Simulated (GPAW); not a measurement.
# 1T-VSe2 monolayer: work function by functional and basis

Wanted: work functions and dipole of 1T-VSe2 monolayer, with the cost of each level.

Main program and level: GPAW 26.7.0; GPAW, PAW setups; layer in a repeated cell with vacuum, relaxation of atoms and in-plane cell, in the first sound run; inputs show where later runs differ.

**1. The starting structure**

The cell holds 3 atoms: 2 Se and 1 V. Cell: a = 3.330 Å, b = 3.330 Å, c = 21.492 Å, α = 90.0°, β = 90.0°, γ = 120.0°. Vacuum lies along c.

**2. Relaxation**

The atoms are relaxed first, since the surface dipole, and with it the work function, follows the positions of the outer layers.

Contents of run.py:

```python
import json
import numpy as np
from ase import Atoms
from ase.filters import FrechetCellFilter
from ase.optimize import BFGS
from gpaw import GPAW, PW

slab = Atoms(
    ['Se', 'V', 'Se'],
    positions=[
        [1.66500, 0.96129, 9.00000],
        [0.00000, 0.00000, 10.74588],
        [-0.00000, 1.92258, 12.49177]],
    cell=[[3.33, 0.0, 0.0], [-1.665, 2.88386, 0.0], [0.0, 0.0, 21.4918]],
    pbc=[True, True, True],
    magmoms=[0.0, 1.0, 0.0])

slab.calc = GPAW(mode=PW(600), xc='PBE', kpts={'size': (12, 12, 1), 'gamma': True},
                 occupations={'name': 'fermi-dirac', 'width': 0.05}, nbands='160%',
                 convergence={'density': 1e-05}, maxiter=200,
                 symmetry={'tolerance': 1e-3}, txt='slab.txt')
result = {}
# The in-plane cell is free; stress needs a cell that repeats along all three vectors
path = []
opt = BFGS(FrechetCellFilter(slab, mask=[1, 1, 0, 0, 0, 1]), maxstep=0.2)
opt.attach(lambda: path.append((slab.get_potential_energy(), slab.positions.tolist(), slab.get_forces().tolist())))
result['relaxed'] = bool(opt.run(fmax=0.02, steps=45))
result['path'] = path
result['cell'] = slab.cell.tolist()
print('in-plane lattice', slab.cell.cellpar().round(4)[[0, 1, 5]])
energy = slab.get_potential_energy()
fermi = slab.calc.get_fermi_level()
v = slab.calc.get_electrostatic_potential().mean((0, 1)) - fermi
n = slab.calc.get_pseudo_density().mean((0, 1))
L = slab.cell[2, 2]
z = np.arange(len(v)) * L / len(v)
low, high = slab.positions[:, 2].min(), slab.positions[:, 2].max()
below, above = np.interp([low - 6.8, high + 6.8], z, v)
slopes = [np.interp(x, z, np.gradient(v, z)) for x in (low - 6.8, high + 6.8)]
eps = np.array([[slab.calc.get_eigenvalues(k, s) for k in range(len(slab.calc.get_ibz_k_points()))]
                for s in range(slab.calc.get_number_of_spins())]) - fermi
top, bottom = eps[eps < 0].max(), eps[eps > 0].min()
dipole = slab.get_dipole_moment()[2]
print(f'energy {energy:.4f} eV, Fermi level {fermi:.4f} eV, dipole {dipole:.5f} e A')
print(f'potential 6.8 A off the faces, from the Fermi level: lower {below:.4f} eV, upper {above:.4f} eV')
print(f'slope of the potential there: lower {slopes[0]:.5f}, upper {slopes[1]:.5f} eV/A')
print(f'nearest levels on the mesh: {top:.4f} and {bottom:.4f} eV')
print('magnetic moment', round(slab.get_magnetic_moment(), 3))
result.update(energy=energy, fermi=fermi, dipole=dipole, below=below, above=above, slopes=slopes, edges=[top, bottom],
              z=z.tolist(), v=v.tolist(), n=n.tolist(), positions=slab.positions.tolist(),
              forces=slab.get_forces(apply_constraint=False).tolist(), moments=slab.get_magnetic_moments().tolist())
json.dump(result, open('result.json', 'w'))
```

The run is started by

```sh
$ OMP_NUM_THREADS=1 OPENBLAS_NUM_THREADS=1 python run.py
```

The program printed:

```text
Step          Energy          fmax
BFGS:    0      -17.307121        1.602522
BFGS:    1      -17.382330        1.388823
BFGS:    2      -17.548108        0.485564
BFGS:    3      -17.562707        0.245250
BFGS:    4      -17.565197        0.238245
BFGS:    5      -17.580257        0.055765
BFGS:    6      -17.580691        0.010708
in-plane lattice [  3.3516   3.3516 120.    ]
energy -17.5745 eV, Fermi level -1.5482 eV, dipole -0.00015 e A
potential 6.8 A off the faces, from the Fermi level: lower 4.9996 eV, upper 5.0009 eV
slope of the potential there: lower -0.00028, upper -0.00027 eV/A
nearest levels on the mesh: -0.0121 and 0.0268 eV
magnetic moment 0.697
```

The job ended after 17 min (1 thread of Intel Xeon Platinum 8259CL at 2.50GHz (Skylake/Cascade Lake), shared host; peak memory 0.5 GiB).

Numbers from this step:

```yaml
dipole_along_the_normal: -1.47e-4 e·Å
levels_nearest_the_fermi_level_on_the_mesh: -0.01214, 0.02684 eV from the Fermi level
site_moments: -0.03857, 0.7121, -0.03857 μB
sum_of_the_site_moments: 0.6350 μB
```

Electrostatic potential energy of an electron (without an applied field's), less the Fermi level, planar mean against z:

| z (Å) | electrostatic potential energy of an electron (without an applied field's), less the Fermi level, planar mean (eV) |
| --- | --- |
| 0 | 5.00 |
| 1 | 5.00 |
| 2 | 5.00 |
| 3 | 5.00 |
| 4 | 5.00 |
| 5 | 5.00 |
| 6 | 4.99 |
| 7 | 4.92 |
| 8 | 3.42 |
| 9 | -17.0 |
| 10 | -4.68 |
| 11 | -10.9 |
| 12 | -12.8 |
| 13 | -1.77 |
| 14 | 4.66 |
| 15 | 4.98 |
| 16 | 5.00 |
| 17 | 5.00 |
| 18 | 5.00 |
| 19 | 5.00 |
| 20 | 5.00 |
| 21 | 5.00 |

The pseudo valence density, planar mean oscillates, so the rows of the table below give means over windows of 1 Å about each position, cut where the curve ends. Its maxima inside the range that stand out by 2 % of the span (Å: e/Å³): 8.8: 0.375, 9.6: 0.444, 10.7: 1.49, 11.9: 0.444, 12.7: 0.375. Its minima: 9.1: 0.214, 10.0: 0.391, 11.5: 0.391, 12.4: 0.214.

Pseudo valence density, planar mean against z; means over each step:

| z (Å) | pseudo valence density, planar mean (e/Å³) |
| --- | --- |
| 5 | 1.5e-5 |
| 6 | 2.9e-4 |
| 7 | 0.00581 |
| 8 | 0.105 |
| 9 | 0.309 |
| 10 | 0.531 |
| 11 | 0.993 |
| 12 | 0.354 |
| 13 | 0.244 |
| 14 | 0.0258 |
| 15 | 0.00125 |
| 16 | 6.4e-5 |

Site moment by atom:

| atom | site moment (μB) |
| --- | --- |
| Se1 | -0.039 |
| V2 | 0.712 |
| Se3 | -0.039 |

The relaxation lowered the energy of the cell by 0.274 eV (energies extrapolated to zero smearing; the optimiser's log prints free energies). The largest force left on a free atom is 0.011 eV/Å.

**3. The slab's potential**

With the geometry fixed, the planar mean of the potential gives the vacuum level on each side.

This step: GPAW, PAW setups; slab in vacuum (GPAW 26.7.0).

The cell differs from the one that the last finished run ended in (c 21.492 → 21.155 Å).

Edit run.py of step 2 so:

```diff
@@ -3,4 +3,2 @@
 from ase import Atoms
-from ase.filters import FrechetCellFilter
-from ase.optimize import BFGS
 from gpaw import GPAW, PW
@@ -10,22 +8,15 @@
     positions=[
-        [1.66500, 0.96129, 9.00000],
-        [0.00000, 0.00000, 10.74588],
-        [-0.00000, 1.92258, 12.49177]],
-    cell=[[3.33, 0.0, 0.0], [-1.665, 2.88386, 0.0], [0.0, 0.0, 21.4918]],
-    pbc=[True, True, True],
+        [1.67580, 0.96752, 9.00000],
+        [-0.00000, 0.00000, 10.57771],
+        [0.00000, 1.93505, 12.15542]],
+    cell=[[3.35159, 0.0, 0.0], [-1.6758, 2.90256, 0.0], [0.0, 0.0, 21.1554]],
+    pbc=[True, True, False],
     magmoms=[0.0, 1.0, 0.0])
 
-slab.calc = GPAW(mode=PW(600), xc='PBE', kpts={'size': (12, 12, 1), 'gamma': True},
+slab.calc = GPAW(mode=PW(400), xc='PBE', kpts={'size': (12, 12, 1), 'gamma': True},
                  occupations={'name': 'fermi-dirac', 'width': 0.05}, nbands='160%',
                  convergence={'density': 1e-05}, maxiter=200,
+                 poissonsolver={'dipolelayer': 'xy'},
                  symmetry={'tolerance': 1e-3}, txt='slab.txt')
 result = {}
-# The in-plane cell is free; stress needs a cell that repeats along all three vectors
-path = []
-opt = BFGS(FrechetCellFilter(slab, mask=[1, 1, 0, 0, 0, 1]), maxstep=0.2)
-opt.attach(lambda: path.append((slab.get_potential_energy(), slab.positions.tolist(), slab.get_forces().tolist())))
-result['relaxed'] = bool(opt.run(fmax=0.02, steps=45))
-result['path'] = path
-result['cell'] = slab.cell.tolist()
-print('in-plane lattice', slab.cell.cellpar().round(4)[[0, 1, 5]])
 energy = slab.get_potential_energy()
```

The program printed:

```text
energy -17.5389 eV, Fermi level -1.4943 eV, dipole 0.00035 e A
potential 6.8 A off the faces, from the Fermi level: lower 5.0034 eV, upper 4.9998 eV
slope of the potential there: lower -0.00001, upper 0.00001 eV/A
nearest levels on the mesh: -0.0129 and 0.0263 eV
magnetic moment 0.696
```

The job ended after 63 s (1 thread; peak memory 0.25 GiB).

Numbers from this step:

* dipole along the normal: 3.45e-4 e·Å
* levels nearest the Fermi level on the mesh: -0.01289, 0.02630 eV from the Fermi level
* upper work function: 5.000 eV
* lower work function: 5.003 eV
* site moments: -0.03842, 0.7100, -0.03842 μB
* sum of the site moments: 0.6332 μB

The electrostatic potential energy of an electron (without an applied field's), less the Fermi level, planar mean by z:

z (Å), electrostatic potential energy of an electron (without an applied field's), less the Fermi level, planar mean (eV) and a bar from the least value:
```
        0        5.0 ##############################
        1        5.0 ##############################
        2        5.0 ##############################
        3        5.0 ##############################
        4        5.0 ##############################
        5        5.0 ##############################
        6        5.0 ##############################
        7        4.9 ##############################
        8        2.4 ###########################
        9      -19.6 
       10       -5.8 #################
       11       -8.0 ##############
       12      -17.8 ##
       13        0.8 #########################
       14        4.8 ##############################
       15        5.0 ##############################
       16        5.0 ##############################
       17        5.0 ##############################
       18        5.0 ##############################
       19        5.0 ##############################
       20        5.0 ##############################
       21        5.0 ##############################
```

Pseudo valence density, planar mean against z:

| z (Å) | pseudo valence density, planar mean (e/Å³) |
| --- | --- |
| 0.00 | 1.6e-6 |
| 0.65 | -1.6e-6 |
| 1.08 | -1.6e-6 |
| 1.73 | 1.6e-6 |
| 2.16 | 1.7e-6 |
| 2.81 | -1.6e-6 |
| 3.45 | 2.0e-6 |
| 3.89 | 2.5e-6 |
| 4.53 | 2.8e-6 |
| 5.18 | 3.1e-5 |
| 5.61 | 1.1e-4 |
| 6.26 | 6.9e-4 |
| 6.69 | 0.00251 |
| 7.34 | 0.0180 |
| 7.99 | 0.121 |
| 8.42 | 0.319 |
| 9.07 | 0.231 |
| 9.71 | 0.398 |
| 10.15 | 0.662 |
| 10.79 | 1.21 |
| 11.23 | 0.417 |
| 11.87 | 0.398 |
| 12.52 | 0.374 |
| 12.95 | 0.209 |
| 13.60 | 0.0348 |
| 14.25 | 0.00484 |
| 14.68 | 0.00132 |
| 15.33 | 1.9e-4 |
| 15.76 | 5.3e-5 |
| 16.41 | 1.0e-5 |
| 17.05 | 0 |
| 17.49 | 0 |
| 18.13 | 1.8e-6 |
| 18.78 | -1.6e-6 |
| 19.21 | -1.6e-6 |
| 19.86 | 1.6e-6 |
| 20.29 | 1.6e-6 |
| 20.94 | -1.6e-6 |

The potential is flat to 8.9e-6 eV/Å where it is read, so the vacuum is wide enough.

**4. Self-consistent run: xc = "revPBE"**

The same geometry under revPBE, to see how far the functional moves the levels against the vacuum.

Edit run.py of step 3 so:

```diff
@@ -15,3 +15,3 @@
 
-slab.calc = GPAW(mode=PW(400), xc='PBE', kpts={'size': (12, 12, 1), 'gamma': True},
+slab.calc = GPAW(mode=PW(400), xc='revPBE', kpts={'size': (12, 12, 1), 'gamma': True},
                  occupations={'name': 'fermi-dirac', 'width': 0.05}, nbands='160%',
```

The program printed:

```text
energy -16.6045 eV, Fermi level -1.3856 eV, dipole 0.00034 e A
potential 6.8 A off the faces, from the Fermi level: lower 4.8877 eV, upper 4.8840 eV
slope of the potential there: lower -0.00001, upper 0.00001 eV/A
nearest levels on the mesh: -0.0618 and 0.0133 eV
magnetic moment 0.73
```

The job ended after 62 s (1 thread; peak memory 0.25 GiB).

Numbers from this step:

```yaml
dipole_along_the_normal: 3.44e-4 e·Å
levels_nearest_the_fermi_level_on_the_mesh: -0.06181, 0.01328 eV from the Fermi level
upper_work_function: 4.884 eV
lower_work_function: 4.888 eV
site_moments: -0.04446, 0.7586, -0.04446 μB
sum_of_the_site_moments: 0.6696 μB
```

Table of electrostatic potential energy of an electron (without an applied field's), less the Fermi level, planar mean by z:

z (Å), electrostatic potential energy of an electron (without an applied field's), less the Fermi level, planar mean (eV) and a bar from the least value:
```
        0        4.9 ##############################
        1        4.9 ##############################
        2        4.9 ##############################
        3        4.9 ##############################
        4        4.9 ##############################
        5        4.9 ##############################
        6        4.9 ##############################
        7        4.8 ##############################
        8        2.3 ###########################
        9      -19.7 
       10       -5.9 #################
       11       -8.1 ##############
       12      -17.9 ##
       13        0.7 #########################
       14        4.7 ##############################
       15        4.9 ##############################
       16        4.9 ##############################
       17        4.9 ##############################
       18        4.9 ##############################
       19        4.9 ##############################
       20        4.9 ##############################
       21        4.9 ##############################
```

The pseudo valence density, planar mean by z:

| z (Å) | pseudo valence density, planar mean (e/Å³) |
| --- | --- |
| 5.5 | 8.0e-5 |
| 6.0 | 3.3e-4 |
| 6.5 | 0.00143 |
| 7.0 | 0.00661 |
| 7.5 | 0.0303 |
| 8.0 | 0.127 |
| 8.5 | 0.340 |
| 9.0 | 0.241 |
| 9.5 | 0.440 |
| 10.0 | 0.496 |
| 10.5 | 1.43 |
| 11.0 | 0.685 |
| 11.5 | 0.410 |
| 12.0 | 0.300 |
| 12.5 | 0.363 |
| 13.0 | 0.190 |
| 13.5 | 0.0491 |
| 14.0 | 0.0104 |
| 14.5 | 0.00226 |
| 15.0 | 5.3e-4 |
| 15.5 | 1.2e-4 |

Site moment by atom:

| atom | site moment (μB) |
| --- | --- |
| Se1 | -0.044 |
| V2 | 0.759 |
| Se3 | -0.044 |

Force by atom:

| atom | x (eV/Å) | y (eV/Å) | z (eV/Å) | size |
| --- | --- | --- | --- | --- |
| Se1 | 0.000 | 0.000 | -0.178 | 0.178 |
| V2 | 0.000 | 0.000 | 0.000 | 0.000 |
| Se3 | 0.000 | 0.000 | 0.178 | 0.178 |

The upper face's work function is 4.884 eV, against 5.000 eV in the first plane-wave PBE run at this geometry.

**5. Self-consistent run: xc = "LDA"**

The same geometry under LDA, to see how far the functional moves the levels against the vacuum.

Edit run.py of step 4 so:

```diff
@@ -15,3 +15,3 @@
 
-slab.calc = GPAW(mode=PW(400), xc='revPBE', kpts={'size': (12, 12, 1), 'gamma': True},
+slab.calc = GPAW(mode=PW(400), xc='LDA', kpts={'size': (12, 12, 1), 'gamma': True},
                  occupations={'name': 'fermi-dirac', 'width': 0.05}, nbands='160%',
```

The program printed:

```text
energy -19.7470 eV, Fermi level -1.8423 eV, dipole 0.00035 e A
potential 6.8 A off the faces, from the Fermi level: lower 5.3388 eV, upper 5.3351 eV
slope of the potential there: lower -0.00001, upper 0.00001 eV/A
nearest levels on the mesh: -0.0197 and 0.0167 eV
magnetic moment 0.276
```

Run time: 65 s. Hardware: 1 thread; peak memory 0.24 GiB.

Numbers from this step:

| Item | Value |
| --- | --- |
| dipole along the normal | 3.49e-4 e·Å |
| levels nearest the Fermi level on the mesh | -0.01973, 0.01667 eV from the Fermi level |
| upper work function | 5.335 eV |
| lower work function | 5.339 eV |
| site moments | -0.01399, 0.2779, -0.01399 μB |
| sum of the site moments | 0.2499 μB |

The upper face's work function is 5.335 eV, against 5.000 eV in the first plane-wave PBE run at this geometry.

**6. Self-consistent run: xc = "vdW-DF2"**

The same geometry under vdW-DF2, to see how far the functional moves the levels against the vacuum (the van der Waals functionals take revPBE setups).

Edit run.py of step 5 so:

```diff
@@ -15,3 +15,3 @@
 
-slab.calc = GPAW(mode=PW(400), xc='LDA', kpts={'size': (12, 12, 1), 'gamma': True},
+slab.calc = GPAW(mode=PW(400), xc='vdW-DF2', kpts={'size': (12, 12, 1), 'gamma': True},
                  occupations={'name': 'fermi-dirac', 'width': 0.05}, nbands='160%',
```

The program printed:

```text
energy -192.1946 eV, Fermi level -1.7207 eV, dipole 0.00034 e A
potential 6.8 A off the faces, from the Fermi level: lower 5.3408 eV, upper 5.3371 eV
slope of the potential there: lower -0.00003, upper 0.00003 eV/A
nearest levels on the mesh: -0.0993 and 0.0078 eV
magnetic moment 0.708
```

Wall time 82 s (1 thread); peak memory 0.39 GiB.

This step gave:

```
dipole along the normal                    : 3.44e-4 e·Å
levels nearest the Fermi level on the mesh : -0.09933, 0.007795 eV from the Fermi level
upper work function                        : 5.337 eV
lower work function                        : 5.341 eV
site moments                               : -0.03513, 0.7168, -0.03513 μB
sum of the site moments                    : 0.6466 μB
```

The upper face's work function is 5.337 eV, against 5.000 eV in the first plane-wave PBE run at this geometry.

**7. Self-consistent run: xc = "RPBE"**

The same geometry under RPBE, to see how far the functional moves the levels against the vacuum.

Edit run.py of step 6 so:

```diff
@@ -15,3 +15,3 @@
 
-slab.calc = GPAW(mode=PW(400), xc='vdW-DF2', kpts={'size': (12, 12, 1), 'gamma': True},
+slab.calc = GPAW(mode=PW(400), xc='RPBE', kpts={'size': (12, 12, 1), 'gamma': True},
                  occupations={'name': 'fermi-dirac', 'width': 0.05}, nbands='160%',
```

The program printed:

```text
energy -16.4418 eV, Fermi level -1.3716 eV, dipole 0.00034 e A
potential 6.8 A off the faces, from the Fermi level: lower 4.8818 eV, upper 4.8781 eV
slope of the potential there: lower -0.00001, upper 0.00001 eV/A
nearest levels on the mesh: -0.0597 and 0.0225 eV
magnetic moment 0.741
```

Elapsed: 64 s, on 1 thread; peak memory 0.25 GiB.

This step gave:

```
levels nearest the Fermi level on the mesh : -0.05973, 0.02249 eV from the Fermi level
upper work function                        : 4.878 eV
lower work function                        : 4.882 eV
site moments                               : -0.04665, 0.7750, -0.04665 μB
sum of the site moments                    : 0.6817 μB
```

The upper face's work function is 4.878 eV, against 5.000 eV in the first plane-wave PBE run at this geometry.

(Part 1 of 2 ends here.)

[Logs are printed without paths, hosts, clocks, repeated set-up lines and the standing remarks that a program may print on its own settings, such as how far it seeks lower states.]

[Hosts, paths, dates, database ids (printed as entryN), source tags and the programs' standing remarks are cut or masked in the printed files.]
